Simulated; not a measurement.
**From PBEsol to G0W0: AlGaN2 (heterobilayer)**

Aim: the quasiparticle gap of AlGaN2 (heterobilayer), starting from PBEsol.

Program: an electronic-structure code. Level of theory: PBEsol, then G0W0 on it, plane waves, PAW. Results are calculated unless marked as measured.

## Step 1: Set-up

The cell holds 4 atoms: 1 Ga, 2 N and 1 Al. Its edges and angles: a = 3.143 Å, b = 3.143 Å, c = 30.900 Å, α = 90.0°, β = 90.0°, γ = 120.0°. Regions: layer 1 (GaN-hc), 2 atoms (1 Ga and 1 N); layer 2 (AlN-hc), 2 atoms (1 Al and 1 N). Vacuum lies along c.

The structure was relaxed with PBEsol-D3(BJ). The runs that relaxed it are not among those shown. The Coulomb interaction is cut off across the vacuum.

## Step 2: The PBEsol band structure

The cheap functional maps the bands first; the places of the edges decide which points the dearer methods must see.

This step: DFT, PBEsol, plane waves, PAW; PAW set soft_1.

File input.yaml:

```yaml
crystal:
  lattice:
    - [3.1433178892, 0.0, 0.0]
    - [-1.5716589446, 2.7221931442, 0.0]
    - [0.0, 0.0, 30.9]
  atoms:
    - { symbol: Ga, position: [0.3333333333, 0.6666666667, 0.4384455053] }
    - { symbol: "N", position: [0.6666666667, 0.3333333333, 0.4377998544] }
    - { symbol: Al, position: [0.3333333333, 0.6666666667, 0.5618777573] }
    - { symbol: "N", position: [0.6666666667, 0.3333333333, 0.5622001456] }
  periodic: [true, true, false]
kpoints:
  mp_grid: { grid: [9, 9, 1] }
  band_path:
    path:
      - [0, 0, 0]
      - [0.5, 0, 0]
      - [0.3333333333333, 0.3333333333333, 0]
      - [0, 0, 0]
    npoints: 10
hamiltonian:
  xc: pbesol
  pseudopotentials: { kind: paw, paw: { folder: soft_1 }, xc_functional: pbe }
scf:
  occupations: { method: fermi_dirac, width: 0.02 }
  n_extra_bands: 5
output:
  eigenvalues: true
  write_density: true
  write_potential: true
  elf: true
  volumetric_format: npy
```

On the command line:

```bash
> dft run input.yaml --threads 8 --pin off --max-ram 17510MiB --backend cpu --events-out ev --progress --plain --runs-dir out
```

Numbers of over 12 decimals in the logs are rounded to 6 here.

Log:

```text
scf.n_extra_bands = 5 over 13 filled bands (N_el = 26.0): the run solves 18 bands
Engine: dft, aarch64-unknown-linux-gnu
Pseudopotentials: kind: paw
Pseudopotential: Ga, paw, valence charge 13, recommended cutoff 420 eV (normal), soft_1/Ga.paw
Pseudopotential: N, paw, valence charge 5, recommended cutoff 420 eV (normal), soft_1/N.paw
Pseudopotential: Al, paw, valence charge 3, recommended cutoff 420 eV (normal), soft_1/Al.paw
Functional definition: PBEsol
  exchange = pbesol_x
  correlation = pbesol_c
Crystal: 4 atoms, lattice volume = 264.403 Å³
Basis set: ecut = 420 eV, 5119 PW (Γ)
Bands: 18, of which v1, the nominal top of the filled ones, is band 13 counted from 1 (12 counted from 0)
Symmetry: 6 space group operations
Space group: P3m1 (ITA 156), of the structure as read, at distance tolerance 6.4e-5 Å
k-points: 12 of 81 (time reversal used)
Non-local potential: Ga, projectors of the file, l = 0: 2, l = 1: 2, l = 2: 3, l = 3: 1
Non-local potential: N, projectors of the file, l = 0: 2, l = 1: 2, l = 2: 1
Non-local potential: Al, projectors of the file, l = 0: 2, l = 1: 2, l = 2: 1
PAW form: soft (Blöchl's): semilocal exchange-correlation on the pseudo side does not see the compensation charge
PAW frozen core: Ga, regenerated for the run's functional, and the local potential with it (the file was generated under x = pbe(κ = 0.804, μ = 0.219515), c = pbe(β = 0.066725))
PAW frozen core: N, regenerated for the run's functional, and the local potential with it (the file was generated under x = pbe(κ = 0.804, μ = 0.219515), c = pbe(β = 0.066725))
PAW frozen core: Al, regenerated for the run's functional, and the local potential with it (the file was generated under x = pbe(κ = 0.804, μ = 0.219515), c = pbe(β = 0.066725))
PAW one-centre angular grid: Ga, 590 points (default); XC on 64 Gauss nodes
PAW one-centre angular grid: N, 110 points (default); XC on 64 Gauss nodes
PAW one-centre angular grid: Al, 110 points (default); XC on 64 Gauss nodes
Initial wavefunctions: pseudopotential atomic-orbital guess
Functional: x = pbesol(κ = 0.804, μ = 0.123457), c = pbesol(β = 0.046)
SCF iter   1: F=—  HF=-5032.787490 eV  |F-HF|=—  |Δ(HF+E_count)|=         —  Δρ=7.64e-2  dr2=2.08e1  ethr=3.10e-3  ⟨swp⟩=11.2  Hψ=1749  notcnv=0
preconditioner: auto → Resta (q_TF=auto, 1.854 Å⁻¹)  ε∞=1.6  [insulator: Δε(μ)=4.084 eV  Ē_g=15.213 eV  σ=0.020 eV  W_gap=1.00  n_scr=18 (ndim 8)  ℏωp=11.6 eV  f_vac=0.715  D(μ)=0.00/eV (n_scr^D=0)  ε∞_Penn≈1.6  vacuum switching on, ρ_ref=1.7e-2 e/Å³]
SCF iter   2: F=—  HF=-5027.517182 eV  |F-HF|=—  |Δ(HF+E_count)|=    5.27e0  Δρ=4.16e-2  dr2=2.92e0  ethr=3.10e-3  ⟨swp⟩=4.9  Hψ=722  notcnv=0  defer=12
SCF iter   3: F=—  HF=-5026.766134 eV  |F-HF|=—  |Δ(HF+E_count)|=   7.51e-1  Δρ=1.20e-2  dr2=2.71e-1  ethr=3.10e-3  ⟨swp⟩=3.0  Hψ=575  notcnv=0  defer=12
SCF iter   4: F=—  HF=-5026.721910 eV  |F-HF|=—  |Δ(HF+E_count)|=   4.42e-2  Δρ=4.30e-3  dr2=4.50e-2  ethr=1.04e-3  ⟨swp⟩=4.3  Hψ=517  notcnv=0  defer=12
SCF iter   5: F=—  HF=-5026.699796 eV  |F-HF|=—  |Δ(HF+E_count)|=   2.21e-2  Δρ=1.06e-3  dr2=3.03e-3  ethr=1.73e-4  ⟨swp⟩=4.2  Hψ=629  notcnv=0  defer=12
SCF iter   6: F=—  HF=-5026.698992 eV  |F-HF|=—  |Δ(HF+E_count)|=   8.03e-4  Δρ=3.00e-4  dr2=1.40e-4  ethr=1.17e-5  ⟨swp⟩=3.2  Hψ=497  notcnv=0  defer=12
SCF iter   7: F=—  HF=-5026.699044 eV  |F-HF|=—  |Δ(HF+E_count)|=   5.13e-5  Δρ=1.29e-4  dr2=6.04e-5  ethr=5.37e-7  ⟨swp⟩=3.1  Hψ=455  notcnv=0  defer=12
SCF iter   8: F=—  HF=-5026.699051 eV  |F-HF|=—  |Δ(HF+E_count)|=   7.69e-6  Δρ=2.30e-5  dr2=2.15e-6  ethr=2.32e-7  ⟨swp⟩=2.8  Hψ=392  notcnv=0  defer=12
SCF iter   9: F=—  HF=-5026.699052 eV  |F-HF|=—  |Δ(HF+E_count)|=   9.72e-7  Δρ=8.35e-6  dr2=4.91e-7  ethr=8.27e-9  ⟨swp⟩=3.0  Hψ=374  notcnv=0  defer=12
SCF iter  10: F=-5026.699052 eV  HF=-5026.699052 eV  |F-HF|=1.57e-8  |Δ(HF+E_count)|=   5.31e-8  Δρ=2.74e-6  dr2=2.13e-8  ethr=3.85e-10  ⟨swp⟩=13.1  Hψ=1393  notcnv=0
SCF 1 converged in 10 iterations: F = -5026.699052 eV  dr2 = 2.13e-8
  greatest PAW one-centre occupation: 0.996 electrons in one spin orbital (limit 2), on the Ga atom at site 0 (counted from 0), in its partial waves of l = 2
NSCF: frozen V_eff on 31 k-points
WARN: The output density's exchange-correlation potential varies sharply where the density is thin. Do not read a vacuum level from v_tot or v_xc, or from such a field of the output density. On a cell that repeats whose density bears no net charge and no dipole along the vacuum's axis use v_es (v_loc + v_h of the components); under efield.dipole_correction with no amplitude use v_es + v_field, which holds any externa [...]
SCF converged after 10 iterations
Free energy (F): -5026.699052 eV
Harris-Foulkes:  -5026.699052 eV  (|F-HF|=1.57e-8)
Internal energy: -5026.699052 eV  (E = F + TS)
E sigma→0 (E₀):  -5026.699052 eV
Fermi energy:    -4.234444 eV
--- Per-component energies (eV) ---
  E_band       = -352.987130
  E_kinetic    = 391.948223
  E_local      = -43058.958260  (includes V_loc(G=0)·N_el)
  E_nonlocal   = -9.564526
  E_hartree    = 21506.518676
  E_xc         = -216.747080
  E_vxc        = -233.527300  (∫ρ·V_xc dr)
  E_paw        = -2658.262321  (= ΣΔE_a)
  E_vpaw       = -455.926042  (= ΣTr[D̂ρ^β])
  E_aug_tail   = 0.001460  (compensation charges beyond the density's cutoff)
  E_ewald      = 19017.426459
  E_core_change = 0.938316  (= ΣΔE_core)
  E_smearing   = -0.000000  (= −TS)
  E_closure    = 0.000000  (closes the sum)
  Σ components = -5026.699052   (vs F -5026.699052, Δ=0.00e0)
--- Band table (eV; the first three rows and the last of 12) ---
  k-point 0: bands = [... 9 lower, -6.1920, -6.1920, -5.5899, -5.5899, -3.2213, -1.8707 (-1.8707°), -0.2968 (-0.3077°), -0.0028, ... 1 higher]
  k-point 1: bands = [... 9 lower, -6.8411, -6.5777, -6.2898, -5.8612, -2.6052, -1.3836 (-1.3836°), -0.1135 (-0.1204°), 0.3093, ... 1 higher]
  k-point 2: bands = [... 9 lower, -7.6998, -6.8010, -6.5276, -6.4829, -1.6515, -0.5578 (-0.5578°), 0.1261 (0.1257°), 1.1049, ... 1 higher]
  k-point 11: bands = [... 9 lower, -9.3219, -9.0795, -5.6431, -5.2615, -0.9499, 0.9587, 2.0696, 2.1437, ... 1 higher]
  ° read free of the cell's end (the report's vacuum.weakly_bound_levels)
```

Run time: 2.6 s. Hardware: 8 threads of Arm Neoverse V1, shared host; peak memory 0.63 GiB; 18 s of CPU time.

The column dr2 measures how far the density is from self-consistency, as an energy; F and HF (Harris–Foulkes) agree once it is small.

This step gave:

- filled bands: 13
- gap: 2.040 eV
- valence top at: K
- conduction bottom at: Γ
- least direct gap: 2.369 eV
- cell height: 30.90 Å
- thickness between outer atoms: 3.844 Å
- ionisation potential (top face): 5.257 eV
- electron affinity (top face): 3.217 eV

The gap is indirect, with the least direct gap 0.33 eV higher.

Electronic bands along the path, in eV, zero at the top of the highest nominally filled band:

```tsv
point	band 10	band 11	band 12	band 13	band 14	band 15	band 16	band 17
Γ	-0.93	-0.93	-0.33	-0.33	2.04	3.39	4.96	5.26
halfway	-2.26	-1.40	-1.39	-1.32	3.83	4.89	5.38	6.59
M	-2.30	-1.67	-0.77	-0.29	3.86	5.24	5.59	6.29
halfway	-3.46	-2.58	-0.60	-0.16	4.08	5.89	6.35	7.43
K	-4.06	-3.82	-0.38	0.00	4.31	6.22	7.33	7.41
halfway	-2.13	-1.97	-1.75	-1.16	4.28	5.27	5.41	7.11
Γ	-0.93	-0.93	-0.33	-0.33	2.04	3.39	4.96	5.26
```

Valence density in the ca plane at fractional y = 0.667, with atoms of Ga and Al within 0.2 Å of it. It is the smooth field of the valence electrons, not physical close to the nuclei.

Values in e/Å³, 5 rows by 16 columns, each cell a mean:
```
 0  0  0  0  0  0  0  0  0  0  0  0  0  0  0  0
 0  0  0  0  0  0  0  0  0  0  0  0  0  0  0  0
 0  0  0  0  0  0  0  2  6  0  0  0  0  0  0  0
 0  0  0  0  0  0  0  3 12  0  0  0  0  0  0  0
 0  0  0  0  0  0  0  0  1  0  0  0  0  0  0  0
```
Columns run along c (16.0 Å, from fractional 0.18 to 0.70 of the cell), rows up along a (3.1 Å). Atoms in or near the plane, at fractional coordinates: Ga at (0.44, 0.33), Al at (0.56, 0.33).

ELF in the ca plane at fractional y = 0.667, with atoms of Ga and Al within 0.2 Å of it. It is the smooth field of the valence electrons, not physical close to the nuclei.

Values, 5 rows by 16 columns, each cell a mean:
```
0.00 0.00 0.00 0.00 0.00 0.01 0.13 0.47 0.55 0.18 0.17 0.65 0.64 0.23 0.02 0.00
0.00 0.00 0.00 0.00 0.00 0.01 0.12 0.36 0.40 0.17 0.16 0.61 0.61 0.21 0.02 0.00
0.00 0.00 0.00 0.00 0.00 0.01 0.11 0.18 0.13 0.14 0.12 0.20 0.21 0.13 0.01 0.00
0.00 0.00 0.00 0.00 0.00 0.01 0.11 0.15 0.10 0.14 0.10 0.10 0.10 0.11 0.01 0.00
0.00 0.00 0.00 0.00 0.00 0.01 0.11 0.27 0.28 0.15 0.15 0.51 0.51 0.18 0.02 0.00
```
Columns run along c (16.0 Å, from fractional 0.18 to 0.70 of the cell), rows up along a (3.1 Å). Atoms in or near the plane, at fractional coordinates: Ga at (0.44, 0.33), Al at (0.56, 0.33).

## Step 3: G0W0 on the 6×6×1 mesh

Now the one-shot GW correction: screening in the RPA, then the self-energy of the levels asked for. This step takes PAW set soft_1 files.

This step: G0W0 on PBEsol, plane waves, PAW; PAW set soft_1.

input.yaml, the sections that differ from step 2:

```yaml
kpoints:
  mp_grid: { grid: [6, 6, 1] }
scf:
  occupations: { method: fixed }
  convergence: { dr2_threshold: 1.0e-10 }
gw:
  n_empty_bands: 389
  ecut_chi: 75.0
  qp_bands: [v2, c2]
  qp_kpoints: band_edges
  screening: { model: contour_deformation }
# crystal, hamiltonian: as in step 2
# output: removed
```

Log:

```text
[...]
Crystal: 4 atoms, lattice volume = 264.403 Å³
Basis set: ecut = 420 eV, 5119 PW (Γ)
Bands: 17, of which v1, the nominal top of the filled ones, is band 13 counted from 1 (12 counted from 0)
Symmetry: 6 space group operations
[...]
k-points: 7 of 36 (time reversal used)
[...]
SCF iter   1: F=—  HF=-5032.787287 eV  |F-HF|=—  |Δ(HF+E_count)|=         —  Δρ=7.66e-2  dr2=2.08e1  ethr=3.10e-3  ⟨swp⟩=6.3  Hψ=668  notcnv=0  defer=10
[...]
SCF iter  13: F=-5026.694710 eV  HF=-5026.694710 eV  |F-HF|=2.27e-11  |Δ(HF+E_count)|=  3.27e-11  Δρ=1.54e-7  dr2=6.98e-11  ethr=1.00e-12  ⟨swp⟩=3.0  Hψ=250  notcnv=0
SCF 1 converged in 13 iterations: F = -5026.694710 eV  dr2 = 6.98e-11
[...]
NSCF: frozen V_eff on 7 k-points
G₀W₀ screening: q 1/7
[... further progress lines ...]
SCF converged after 13 iterations
Free energy (F): -5026.694710 eV
[...]
Internal energy: -5026.694710 eV  (E = F + TS)
E sigma→0 (E₀):  -5026.694710 eV
Fermi energy:    -5.258047 eV
[...]
--- Band table (eV; the first three rows and the last of 7) ---
  k-point 0: bands = [... 9 lower, -6.1900, -6.1900, -5.5834, -5.5834, -3.2186, -1.8686 (-1.8686°), -0.2955, -0.0022]
  k-point 1: bands = [... 9 lower, -7.4370, -7.0438, -6.3950, -6.1456, -2.1244, -0.9670 (-0.9670°), 0.0452, 0.6688]
  k-point 2: bands = [... 9 lower, -7.1213, -6.8878, -6.7612, -6.1587, -0.9556, -0.1205, 0.1448, 1.5904]
  k-point 6: bands = [... 9 lower, -9.3202, -9.0779, -5.6400, -5.2580, -0.9481, 0.9601, 2.0712, 2.1466]
  ° read free of the cell's end (the report's vacuum.weakly_bound_levels)
--- G₀W₀: contour deformation, 6 samples at zero and on the imaginary axis and 2 off it, 36 q-points, 389 empty bands' worth ---
  eigenvalues of the whole cell's RPA ε∞ on this k-mesh (on a slab, of 1 + 4πα/V) = 1.1609, 1.9588, 1.9588; static W/v taken at q = 0 is 0.653360
  gw.qp_kpoints: band_edges: 6 of 7 stored k-points solved, in 1 pass; an edge of the gap read off the rows below is read off those points alone
    valence top: of the k-points left out ik 4 came nearest to being solved in a further pass, in band 13 (counted from 1, as in the quasiparticle table): it holds the edge there only if its correction is more favourable than any solved in that band by at least 1.149 eV; those differ by 0.173 eV
    conduction bottom: of the k-points left out ik 4 came nearest to being solved in a further pass, in band 14 (counted from 1, as in the quasiparticle table): it holds the edge there only if its correction is more favourable than any solved in that band by at least 2.195 eV; those differ by 0.168 eV
    ik  band        ε_KS         Σx   Σc(E_QP)       V_xc       Z   E_QP_lin       E_QP  E_QP is
     0    12     -5.5834   -25.2070     3.1405   -21.2070  0.7595    -6.4592    -6.4429  root
     0    13     -5.5834   -25.2070     3.1405   -21.2070  0.7595    -6.4592    -6.4429  root
     0    14     -3.2186    -7.8594    -2.8737   -11.6119  0.8082    -2.3255    -2.3399  root
     0    15     -1.8686    -6.8564    -2.9128   -10.7725  0.8095    -0.8475    -0.8653  root
     1    12     -6.3950   -21.9120     3.3809   -17.5231  0.7475    -7.4295    -7.4030  root
     1    13     -6.1456   -24.4262     3.2276   -20.3223  0.7554    -7.0402    -7.0220  root
     1    14     -2.1244    -7.5354    -2.8291   -11.2520  0.8026    -1.2210    -1.2370  root
     1    15     -0.9670    -6.2352    -2.7062    -9.8715  0.8107    -0.0178    -0.0369  root
     2    12     -6.7612   -21.8280     3.4684   -17.2984  0.7444    -7.8534    -7.8224  root
     2    13     -6.1587   -19.0035     3.0076   -14.9633  0.7393    -7.2227    -7.1913  root
     2    14     -0.9556    -7.3908    -3.3693   -11.7570  0.7860     0.0650     0.0414  root
     2    15     -0.1205    -6.3478    -3.2492   -10.5707  0.7975     0.8769     0.8532  root
     3    12     -6.0266   -19.5569     3.0834   -15.4759  0.7376    -7.0537    -7.0242  root
     3    13     -5.5472   -20.0721     2.9922   -16.1479  0.7418    -6.5020    -6.4792  root
     3    14     -1.3966    -5.2547    -3.3472    -9.4313  0.8029    -0.5525    -0.5672  root
     3    15     -0.0149    -7.8737    -3.7271   -12.7251  0.7963     1.1420     1.1093  root
     5    12     -6.0938   -19.3033     3.0435   -15.2546  0.7380    -7.1294    -7.0989  root
     5    13     -5.5804   -19.9538     2.9768   -16.0374  0.7420    -6.5434    -6.5201  root
     5    14     -1.0001    -5.8767    -3.4118   -10.1861  0.7935    -0.0840    -0.1025  root
     5    15      0.6374    -5.1339    -3.4746    -9.5961  0.7886     1.6531     1.6250  root
     6    12     -5.6400   -20.0545     3.0339   -16.0589  0.7400    -6.6271    -6.6016  root
     6    13     -5.2580   -20.6750     2.9919   -16.8119  0.7423    -6.1482    -6.1293  root
     6    14     -0.9481    -5.1329    -3.6207    -9.6228  0.7954    -0.0613    -0.0790  root
     6    15      0.9601    -4.9373    -3.8137    -9.7467  0.7786     1.9890     1.9558  root
```

It took 82 s on 8 threads; peak memory 5 GiB.

This step gave:

```yaml
bands_summed: 402
plane_waves_in_the_screening_matrix: 379
q_points_in_the_mesh: 36
g0w0_gap_on_the_mesh: 3.789 eV
k_of_the_valence_top: 0.3333, 0.3333, 0
k_of_the_conduction_bottom: 0, 0, 0
starting_gap_on_the_mesh: 2.039 eV
z_at_the_valence_top: 0.7423
z_at_the_conduction_bottom: 0.8082
least_direct_g0w0_gap_on_the_computed_points: 4.103 eV
```

The gap on the mesh goes from 2.04 eV to 3.79 eV, a correction of +1.75 eV. Between the two edge states, bare exchange in place of the xc potential would open the gap by 7.62 eV, and correlation takes back 5.87 eV.

[end of part 1 of 2]

[Paths, hosts, dates, memory and timing lines, banners, echoed tables and standing remarks are left out of the program output.]

[Logs are printed without paths, hosts, clocks, repeated set-up lines and the standing remarks that a program may print on its own settings, such as how far it seeks lower states.]

[Runs of the session that timed out or met a known fault of the program may be left out.]

[Cells called generated may have been cut or substituted from an entry of the Crystallography Open Database or the Materials Project.]

[Hosts, paths, dates, database ids (printed as entryN), source tags and the programs' standing remarks are cut or masked in the printed files.]
